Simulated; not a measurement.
# The honeycomb GaN bilayer (AB) under a gate, part 2 of 4

Wanted: Fermi level and gate voltage of the honeycomb GaN bilayer (AB) as it is charged.

Plane-wave DFT, PBE-D3(BJ), built-in PAW (the session's first sound run).

So far. Step 2 (Relaxing the slab): The lattice constant a goes from 3.210 to 3.212 Å.

**3. Gated layer, added electrons 0, start network**

The slab is cut off from its images along the normal. A charged sheet stands for each gate, the layer takes the opposite charge, and a barrier ahead of the sheet keeps electrons from leaking to it. The uncharged case sets the zero; a dense mesh is needed because few carriers fill a small part of the zone.

The cell differs from the one that the last finished run ended in (c 37.400 → 36.283 Å).

File input.yaml:

```yaml
crystal:
  lattice:
    - [3.2115367714, 0.0, 0.0]
    - [-1.6057683857, 2.7812724292, 0.0]
    - [0.0, 0.0, 36.2826235024]
  atoms:
    - { symbol: "N", position: [0.6666666667, 0.3333333333, 0.457519286] }
    - { symbol: Ga, position: [0.3333333333, 0.6666666667, 0.4578820092] }
    - { symbol: "N", position: [0.0, 0.0, 0.542480714] }
    - { symbol: Ga, position: [0.6666666667, 0.3333333333, 0.5414619324] }
  periodic: [true, true, false]
  symmetry: { detect: true }
kpoints:
  mp_grid: { grid: [90, 90, 1] }
  band_path:
    path: [[0, 0, 0], [0.5, 0, 0], [0.33333333, 0.33333333, 0], [0, 0, 0]]
    npoints: 16
hamiltonian:
  xc: pbe
  dispersion: d3bj
scf:
  occupations: { method: fermi_dirac, width: 0.02585 }
  convergence: { dr2_threshold: 1.0e-10 }
output:
  forces: true
  eigenvalues: true
  dos: { projected: true, e_range: [-3, 3], de: 0.01 }
  write_potential: true
  write_density: true
  volumetric_format: npy
  elf: true
external_charges:
  - { charge: 0, barrier: 10, axis: 3, height: 23.183, sigma: 0.25 }
```

On the command line:

```bash
$ dft run input.yaml --threads 4 --pin off --max-ram 16384MiB --backend cpu --events-out ev --progress --plain --runs-dir out
```

Numbers of over 12 decimals in the logs are rounded to 6 here.

Log:

```text
[...]
Crystal: 4 atoms, lattice volume = 324.082 Å³
Basis set: ecut = 420 eV, 6457 PW (Γ), exchange–correlation on 48×48×486 points (8 copies of the dense FFT grid, shifted against one another)
Bands: 22, of which v1, the nominal top of the filled ones, is band 18 counted from 1 (17 counted from 0)
Symmetry: 6 space group operations
[...]
k-points: 721 of 8100 (time reversal used)
[...]
SCF iter   1: F=—  HF=-8335.010864 eV  |F-HF|=—  |Δ(HF+E_count)|=         —  Δρ=1.82e-3  dr2=3.83e-2  ethr=1.77e-3  ⟨swp⟩=12.1  Hψ=121843  notcnv=0
[...]
SCF iter  11: F=-8335.002864 eV  HF=-8335.002864 eV  |F-HF|=1.76e-10  |Δ(HF+E_count)|=  6.91e-10  Δρ=4.75e-8  dr2=7.24e-12  ethr=1.00e-12  ⟨swp⟩=10.2  Hψ=141396  notcnv=0
SCF 1 converged in 11 iterations: F = -8335.002864 eV  dr2 = 7.24e-12
[...]
NSCF: frozen V_eff on 49 k-points
[...]
SCF converged after 11 iterations
Free energy (F): -8335.002864 eV
[...]
Internal energy: -8335.002864 eV  (E = F + TS)
E sigma→0 (E₀):  -8335.002864 eV
Fermi energy:    -4.277824 eV
[...]
--- Forces (eV/Å), atoms and charges each counted from 1 ---
  atom   1  N      0.00000000    -0.00000000     0.00024065
  atom   2  Ga    -0.00000000     0.00000000    -0.00024643
  atom   3  N      0.00000000    -0.00000000     0.00153879
  atom   4  Ga    -0.00000000     0.00000000    -0.00856175
  external charge   1     0.00000000     0.00000000     0.00702767
  max |Σ_I F_I| component, the external charges' with the atoms': 1.07e-6 eV/Å
--- Band table (eV; the first three rows and the last of 721) ---
  k-point 0: bands = [... 14 lower, -5.9538, -5.9538, -5.4128, -5.4128, -3.4746, -2.0666, -0.6167, 0.0398]
  k-point 1: bands = [... 14 lower, -5.9656, -5.9564, -5.4257, -5.4153, -3.4629, -2.0582, -0.6138, 0.0422]
  k-point 2: bands = [... 14 lower, -6.0006, -5.9643, -5.4637, -5.4231, -3.4287, -2.0331, -0.6052, 0.0494]
  k-point 720: bands = [... 14 lower, -9.9024, -9.3859, -5.8035, -5.1657, -0.8284, 0.1897, 1.5915, 2.4201]
```

Elapsed: 3.4 min, on 4 threads of Arm Neoverse V1, shared host; peak memory 3.7 GiB.

Numbers from this step:

| Quantity | Value |
| --- | --- |
| gap on the k-mesh | 1.691 eV |
| gap along the path | 1.691 eV |
| smallest direct gap along the path | 1.938 eV |
| gap, the smaller of path and mesh | 1.691 eV |
| potential beyond the upper barrier and gate, less the barrier, from the Fermi level | 4.571 eV |

Running mean over a fixed 2.5 Å (it still follows the layers) of the planar mean; beyond a gate it holds the 10 eV model barrier. Electron's electrostatic potential energy less the Fermi level against z:

```csv
z (Å),electron's electrostatic potential energy less the Fermi level (eV)
4,3.98
5,3.98
6,3.98
7,3.98
8,3.98
9,3.98
10,3.98
11,3.98
12,3.98
13,3.98
14,3.84
15,1.52
16,-4.41
17,-4.95
18,-1.84
19,-4.14
20,-4.41
21,0.342
22,4.87
23,8.84
24,12.8
25,14.6
26,14.6
27,14.6
28,14.6
29,14.6
30,14.6
31,14.6
32,14.6
```

The density of states has structure finer than the step of the table below, so its rows give means over 0.2 eV, whole bins alone (the curve runs from -3 to 2.8 eV). Peaks (eV: height): -2.91: 3.24, -2.67: 4.19, -2.23: 5.93, -1.96: 4.22, -1.15: 6.44.

The density of states by energy, zero at the Fermi level of the run, which the smearing sets inside the gap; means over each step:

```csv
energy (eV),density of states (states/eV a cell)
-2.8,2.46
-2.6,2.34
-2.4,2.03
-2.2,2.93
-2.0,3.22
-1.8,2.74
-1.6,2.08
-1.4,1.63
-1.2,3.02
-1.0,2.30
-0.8,0.122
-0.6,0
-0.4,0
-0.2,0
0.0,0
0.2,0
0.4,0
0.6,0
0.8,0.0357
1.0,0.0943
1.2,0.114
1.4,0.136
1.6,0.160
1.8,0.186
2.0,0.214
2.2,0.294
2.4,0.404
2.6,0.467
```

Projected DOS per atom over height of the atomic layer and energy from the Fermi level. Layers: GaN GaN from below.

Ten even steps from '_' (0.00 states/eV) to '@' (1.10 states/eV), each cell a mean:
```
..__
..__
____
____
____
____
____
____
____
____
____
____
____
____
..@@
::##
--++
##++
##**
++==
==++
++**
```
Columns: height of the atomic layer (Å) from 16.6 to 19.7; rows upwards: energy from the Fermi level (eV) from -2.98 to 2.77.

Electronic bands along the path, in eV, zero at the Fermi level of the run, which the smearing sets inside the gap:

```csv
point,band 15,band 16,band 17,band 18,band 19,band 20,band 21,band 22
Γ,-1.68,-1.68,-1.14,-1.14,0.80,2.21,3.66,4.32
halfway,-3.52,-2.65,-2.09,-1.86,2.89,3.73,4.60,5.29
M,-3.47,-2.91,-1.96,-1.15,2.90,3.74,4.59,5.00
halfway,-4.56,-4.00,-1.78,-1.02,3.25,4.34,5.37,5.75
K,-5.62,-5.11,-1.53,-0.89,3.45,4.47,5.87,6.70
halfway,-3.34,-3.22,-2.77,-1.66,3.46,4.06,4.71,5.65
Γ,-1.68,-1.68,-1.14,-1.14,0.80,2.21,3.66,4.32
```

The electronic bands as a text plot (rows in eV, shown from -7.5 to 4.3 only):

```
    4.1 |+  ++++               ++++             +++++++   +++   +
    3.6 |+++    +++++++++++++++      ++++++++++++  +++ +++   ++++
    3.1 |    +++   +++  +++++++++++++                 +   ++
    2.6 |  ++    ++                                    ++   +++
    2.1 |++    ++                                        +++   ++
    1.6 |   +++                                             +
    1.1 | ++                                                 +++
    0.6 |+                                                      +
    0.1 |
   -0.4 |
   -0.9 |                        ***************
   -1.3 |*******     ************      *****    ****      *******
   -1.8 |****** *****       ***********     ***     ******  *****
   -2.3 |   ************ ***                   **     *********
   -2.8 |*******   ************                  ******** *******
   -3.3 |      *******************               ***********
   -3.8 |       *              *****            ****     *
   -4.3 |    *******              * *          **     *******
   -4.8 |****      **              *****  ******    ***      ****
   -5.3 |           **               ** **  ***    ***
   -5.8 |            ***               *****    ****
   -6.3 |             ****             ************
   -6.8 |               * **********************
   -7.3 |                **************
         Γ                   M           K                      Γ
```

ELF in the ca plane at fractional y = 0.333, with atoms of N and Ga within 0.2 Å of it. It is the smooth field of the valence electrons, not physical close to the nuclei.

Values, 5 rows by 16 columns, each cell a mean:
```
0.00 0.00 0.00 0.00 0.00 0.03 0.26 0.68 0.71 0.24 0.20 0.20 0.17 0.03 0.00 0.00
0.00 0.00 0.00 0.00 0.00 0.05 0.38 0.71 0.56 0.34 0.13 0.10 0.17 0.03 0.00 0.00
0.00 0.00 0.00 0.00 0.00 0.03 0.27 0.68 0.71 0.24 0.19 0.19 0.17 0.03 0.00 0.00
0.00 0.00 0.00 0.00 0.00 0.01 0.09 0.26 0.28 0.10 0.36 0.49 0.25 0.03 0.00 0.00
0.00 0.00 0.00 0.00 0.00 0.01 0.09 0.25 0.26 0.10 0.38 0.51 0.25 0.03 0.00 0.00
```
Columns run along c (16.0 Å, from fractional 0.24 to 0.68 of the cell), rows up along a (3.2 Å). Atoms in or near the plane, at fractional coordinates: N at (0.46, 0.67), Ga at (0.54, 0.67).

Valence density in the ca plane at fractional y = 0.333, with atoms of N and Ga within 0.2 Å of it. It is the smooth field of the valence electrons, not physical close to the nuclei.

Ten steps, logarithmic in the rise over the least value, from '0' (0 e/Å³) to '9' (31 e/Å³), each cell a mean:
```
00000000000000000000123210001232100000000000
00000000000000000001245421001577310000000000
00000000000000000001355421002699410000000000
00000000000000000001244421001476310000000000
00000000000000000000122210001122100000000000
00000000000000000000111100000111100000000000
00000000000000000000011100000111100000000000
00000000000000000000111100000111100000000000
```
Columns run along c (16.0 Å, from fractional 0.24 to 0.68 of the cell), rows up along a (3.2 Å). Atoms in or near the plane, at fractional coordinates: N at (0.46, 0.67), Ga at (0.54, 0.67).

Electrostatic potential energy in the ca plane at fractional y = 0.333, with atoms of N and Ga within 0.2 Å of it. With pseudopotentials it is smooth inside the atoms' cores, unlike the true potential.

Ten even steps from '0' (-27 eV) to '9' (10 eV), each cell a mean:
```
77777777777777777776643466665211356777778999
77777777777777777777400056652000046677778999
77777777777777777776300046651000035677778999
77777777777777777777510156653000046677778999
77777777777777777776643566665322466777778999
77777777777777777766543456666655667777778999
77777777777777777666533456676666677777778999
77777777777777777766544456666555667777778999
```
Columns run along c (16.0 Å, from fractional 0.24 to 0.68 of the cell; values clipped at the 3rd and 97th percentile), rows up along a (3.2 Å). Atoms in or near the plane, at fractional coordinates: N at (0.46, 0.67), Ga at (0.54, 0.67).

The gap, the smaller of path and mesh, is 1.691 eV.

**4. Gated layer, added electrons 1×10¹³ per cm², start atoms**

input.yaml, the sections that differ from step 3:

```yaml
total_charge: -0.008932
kpoints:
  mp_grid: { grid: [90, 90, 1] }
output:
  forces: true
  eigenvalues: true
  write_potential: true
  write_density: true
  volumetric_format: npy
external_charges:
  - { charge: 0, barrier: 10, axis: 3, height: 23.183, sigma: 0.25 }
  - { charge: 0.008932, axis: 3, height: 24.683, sigma: 0.5 }
# crystal, hamiltonian, scf: as in step 3
```

Log:

```text
[...]
Crystal: 4 atoms, lattice volume = 324.082 Å³
Basis set: ecut = 420 eV, 6457 PW (Γ), exchange–correlation on 48×48×486 points (8 copies of the dense FFT grid, shifted against one another)
Bands: 23, of which v1, the nominal top of the filled ones, is band 18 counted from 1 (17 counted from 0)
Symmetry: 6 space group operations
[...]
k-points: 721 of 8100 (time reversal used)
[...]
SCF iter   1: F=—  HF=-8340.253733 eV  |F-HF|=—  |Δ(HF+E_count)|=         —  Δρ=6.69e-2  dr2=1.87e1  ethr=3.10e-3  ⟨swp⟩=13.4  Hψ=133279  notcnv=0
[...]
SCF iter  15: F=-8335.033159 eV  HF=-8335.033159 eV  |F-HF|=5.09e-11  |Δ(HF+E_count)|=  4.84e-10  Δρ=1.78e-8  dr2=1.03e-12  ethr=1.00e-12  ⟨swp⟩=10.0  Hψ=112526  notcnv=0
SCF 1 converged in 15 iterations: F = -8335.033159 eV  dr2 = 1.03e-12
[...]
SCF converged after 15 iterations
[...]
Free energy (F): -8335.033159 eV
[...]
Internal energy: -8335.032976 eV  (E = F + TS)
E sigma→0 (E₀):  -8335.033067 eV
Entropy (-TS):   -0.000183 eV (-0.046 meV/atom)
Fermi energy:    -3.037294 eV
[...]
--- Forces (eV/Å), atoms and charges each counted from 1 ---
  atom   1  N      0.00000000    -0.00000000     0.02289980
  atom   2  Ga    -0.00000000     0.00000000    -0.02097883
  atom   3  N      0.00000000    -0.00000000     0.04821193
  atom   4  Ga    -0.00000000     0.00000000    -0.05729198
  external charge   1     0.00000000     0.00000000     0.00796628
  external charge   2     0.00000000     0.00000000    -0.00080748
  max |Σ_I F_I| component, the external charges' with the atoms': 2.87e-7 eV/Å
--- Band table (eV; the first three rows and the last of 721) ---
  k-point 0: bands = [... 14 lower, -5.5904, -5.5904, -5.1211, -5.1211, -3.1468, -1.7648, -0.2553, 0.4176, ... 1 higher]
  k-point 1: bands = [... 14 lower, -5.6023, -5.5930, -5.1340, -5.1236, -3.1350, -1.7564, -0.2525, 0.4200, ... 1 higher]
  k-point 2: bands = [... 14 lower, -5.6375, -5.6010, -5.1721, -5.1314, -3.1006, -1.7315, -0.2439, 0.4271, ... 1 higher]
  k-point 720: bands = [... 14 lower, -9.5394, -9.0935, -5.4460, -4.8785, -0.4774, 0.4666, 1.9506, 2.6979, ... 1 higher]
```

It took 4.7 min on 4 threads; peak memory 3.8 GiB.

This step gave:

| Quantity | Value |
| --- | --- |
| energy at zero smearing | -8335.0331 eV |
| potential beyond the upper barrier and gate, less the barrier, from the Fermi level | 2.949 eV |

Force by atom:

```csv
atom,x (eV/Å),y (eV/Å),z (eV/Å),size
N1,0.0000,0.0000,0.0229,0.0229
Ga2,0.0000,0.0000,-0.0210,0.0210
N3,0.0000,0.0000,0.0482,0.0482
Ga4,0.0000,0.0000,-0.0573,0.0573
```

Against the uncharged case this takes +1.62 V.

**5. Gated layer, added electrons 3×10¹³ per cm², start atoms**

input.yaml: that of step 4 with these lines changed.

```diff
@@ -12,3 +12,3 @@
   symmetry: { detect: true }
-total_charge: -0.008932
+total_charge: -0.026796
 kpoints:
@@ -29,2 +29,2 @@
   - { charge: 0, barrier: 10, axis: 3, height: 23.183, sigma: 0.25 }
-  - { charge: 0.008932, axis: 3, height: 24.683, sigma: 0.5 }
+  - { charge: 0.026796, axis: 3, height: 24.683, sigma: 0.5 }
```

Log:

```text
[...]
Crystal: 4 atoms, lattice volume = 324.082 Å³
Basis set: ecut = 420 eV, 6457 PW (Γ), exchange–correlation on 48×48×486 points (8 copies of the dense FFT grid, shifted against one another)
Bands: 23, of which v1, the nominal top of the filled ones, is band 18 counted from 1 (17 counted from 0)
Symmetry: 6 space group operations
[...]
k-points: 721 of 8100 (time reversal used)
[...]
--- Band table (eV; the first three rows and the last of 721) ---
  k-point 0: bands = [... 14 lower, -4.8791, -4.8791, -4.5364, -4.5364, -2.5081, -1.1637, 0.4575, 1.1555, ... 1 higher]
  k-point 1: bands = [... 14 lower, -4.8910, -4.8817, -4.5494, -4.5389, -2.4962, -1.1554, 0.4603, 1.1578, ... 1 higher]
  k-point 2: bands = [... 14 lower, -4.9265, -4.8897, -4.5875, -4.5466, -2.4615, -1.1311, 0.4687, 1.1649, ... 1 higher]
  k-point 720: bands = [... 14 lower, -8.8286, -8.5076, -4.7449, -4.3041, 0.2115, 1.0165, 2.6544, 3.2553, ... 1 higher]
[key lines of the parts left out:]
SCF converged after 14 iterations
Free energy (F): -8335.073467 eV
Fermi energy:    -2.207138 eV
```

Wall time 4.2 min (4 threads); peak memory 3.8 GiB.

Against the uncharged case this takes +3.20 V.

**6. Gated layer, added electrons 6×10¹³ per cm², start atoms**

input.yaml: that of step 5 with these lines changed.

```diff
@@ -12,3 +12,3 @@
   symmetry: { detect: true }
-total_charge: -0.026796
+total_charge: -0.053593
 kpoints:
@@ -29,2 +29,2 @@
   - { charge: 0, barrier: 10, axis: 3, height: 23.183, sigma: 0.25 }
-  - { charge: 0.026796, axis: 3, height: 24.683, sigma: 0.5 }
+  - { charge: 0.053593, axis: 3, height: 24.683, sigma: 0.5 }
```

Log:

```text
[...]
Crystal: 4 atoms, lattice volume = 324.082 Å³
Basis set: ecut = 420 eV, 6457 PW (Γ), exchange–correlation on 48×48×486 points (8 copies of the dense FFT grid, shifted against one another)
Bands: 23, of which v1, the nominal top of the filled ones, is band 18 counted from 1 (17 counted from 0)
Symmetry: 6 space group operations
[...]
k-points: 721 of 8100 (time reversal used)
[...]
--- Band table (eV; the first three rows and the last of 721) ---
  k-point 0: bands = [... 14 lower, -3.8599, -3.8599, -3.6605, -3.6605, -1.5969, -0.2798, 1.4839, 2.0096, ... 1 higher]
  k-point 1: bands = [... 14 lower, -3.8718, -3.8626, -3.6736, -3.6629, -1.5850, -0.2718, 1.4866, 2.0123, ... 1 higher]
  k-point 2: bands = [... 14 lower, -3.9071, -3.8707, -3.7123, -3.6705, -1.5501, -0.2483, 1.4947, 2.0202, ... 1 higher]
  k-point 720: bands = [... 14 lower, -7.8086, -7.6317, -3.7362, -3.4468, 1.2050, 1.8286, 3.6656, 4.0903, ... 1 higher]
[key lines of the parts left out:]
SCF converged after 13 iterations
Free energy (F): -8335.086490 eV
Fermi energy:    -1.061899 eV
```

Wall time 4 min (4 threads); peak memory 3.8 GiB; 16 min of CPU time.

Against the uncharged case this takes +5.40 V.

**7. Gated layer, added electrons 10×10¹³ per cm², start atoms**

input.yaml: that of step 6 with these lines changed.

```diff
@@ -12,3 +12,3 @@
   symmetry: { detect: true }
-total_charge: -0.053593
+total_charge: -0.089322
 kpoints:
@@ -29,2 +29,2 @@
   - { charge: 0, barrier: 10, axis: 3, height: 23.183, sigma: 0.25 }
-  - { charge: 0.053593, axis: 3, height: 24.683, sigma: 0.5 }
+  - { charge: 0.089322, axis: 3, height: 24.683, sigma: 0.5 }
```

Log:

```text
[...]
Crystal: 4 atoms, lattice volume = 324.082 Å³
Basis set: ecut = 420 eV, 6457 PW (Γ), exchange–correlation on 48×48×486 points (8 copies of the dense FFT grid, shifted against one another)
Bands: 23, of which v1, the nominal top of the filled ones, is band 18 counted from 1 (17 counted from 0)
Symmetry: 6 space group operations
[...]
k-points: 721 of 8100 (time reversal used)
[...]
--- Band table (eV; the first three rows and the last of 721) ---
  k-point 0: bands = [... 14 lower, -2.6238, -2.6238, -2.5223, -2.5223, -0.4900, 0.8200, 2.5744, 2.7461, ... 1 higher]
  k-point 1: bands = [... 14 lower, -2.6352, -2.6266, -2.5361, -2.5246, -0.4782, 0.8275, 2.5778, 2.7492, ... 1 higher]
  k-point 2: bands = [... 14 lower, -2.6694, -2.6350, -2.5764, -2.5319, -0.4436, 0.8497, 2.5878, 2.7584, ... 1 higher]
  k-point 720: bands = [... 14 lower, -6.5661, -6.4993, -2.5025, -2.3384, 2.4254, 2.8667, 4.8989, 5.1691, ... 1 higher]
[key lines of the parts left out:]
SCF converged after 13 iterations
Free energy (F): -8335.023572 eV
Fermi energy:    0.275321 eV
```

Run time: 3.5 min. Hardware: 4 threads; peak memory 3.8 GiB.

Running mean over a fixed 2.5 Å (it still follows the layers) of the planar mean; beyond a gate it holds the 10 eV model barrier. Table of electron's electrostatic potential energy less the Fermi level by z:

```csv
z (Å),electron's electrostatic potential energy less the Fermi level (eV)
4,2.89
5,2.89
6,2.89
7,2.89
8,2.89
9,2.89
10,2.89
11,2.89
12,2.89
13,2.88
14,2.72
15,0.377
16,-5.59
17,-6.20
18,-3.23
19,-5.70
20,-6.16
21,-1.93
22,1.48
23,3.85
24,6.21
25,6.97
26,6.60
27,6.56
28,6.56
29,6.56
30,6.56
31,6.56
32,6.56
```

Against the uncharged case this takes +8.01 V.

**8. Gated layer, added electrons -1×10¹³ per cm², start atoms**

input.yaml: that of step 7 with these lines changed.

```diff
@@ -12,3 +12,3 @@
   symmetry: { detect: true }
-total_charge: -0.089322
+total_charge: 0.008932
 kpoints:
@@ -29,2 +29,2 @@
   - { charge: 0, barrier: 10, axis: 3, height: 23.183, sigma: 0.25 }
-  - { charge: 0.089322, axis: 3, height: 24.683, sigma: 0.5 }
+  - { charge: -0.008932, axis: 3, height: 24.683, sigma: 0.5 }
```

Log:

```text
[...]
Crystal: 4 atoms, lattice volume = 324.082 Å³
Basis set: ecut = 420 eV, 6457 PW (Γ), exchange–correlation on 48×48×486 points (8 copies of the dense FFT grid, shifted against one another)
Bands: 22, of which v1, the nominal top of the filled ones, is band 18 counted from 1 (17 counted from 0)
Symmetry: 6 space group operations
[...]
k-points: 721 of 8100 (time reversal used)
[...]
--- Band table (eV; the first three rows and the last of 721) ---
  k-point 0: bands = [... 14 lower, -6.2983, -6.2983, -5.7532, -5.7532, -3.8077, -2.3906, -0.9605, -0.3040]
  k-point 1: bands = [... 14 lower, -6.3100, -6.3008, -5.7660, -5.7557, -3.7960, -2.3821, -0.9576, -0.3016]
  k-point 2: bands = [... 14 lower, -6.3449, -6.3088, -5.8039, -5.7635, -3.7619, -2.3569, -0.9490, -0.2945]
  k-point 720: bands = [... 14 lower, -10.2468, -9.7234, -6.1474, -5.5024, -1.1720, -0.1222, 1.2477, 2.1000]
[key lines of the parts left out:]
SCF converged after 16 iterations
Free energy (F): -8334.951927 eV
Fermi energy:    -5.458401 eV
```

Elapsed: 3.8 min, on 4 threads; peak memory 3.7 GiB; 15 min of CPU time.

Against the uncharged case this takes -1.52 V.

(Part 2 of 4 ends here.)

[Logs are printed without paths, hosts, clocks, repeated set-up lines and the standing remarks that a program may print on its own settings, such as how far it seeks lower states.]

[Hosts, paths, dates, database ids (printed as entryN), source tags and the programs' standing remarks are cut or masked in the printed files.]

[Maps of the electrostatic potential energy from the program leave out the sawtooth potential of an applied field or a dipole correction, so their vacuum need not be flat; planar profiles and work functions include it.]
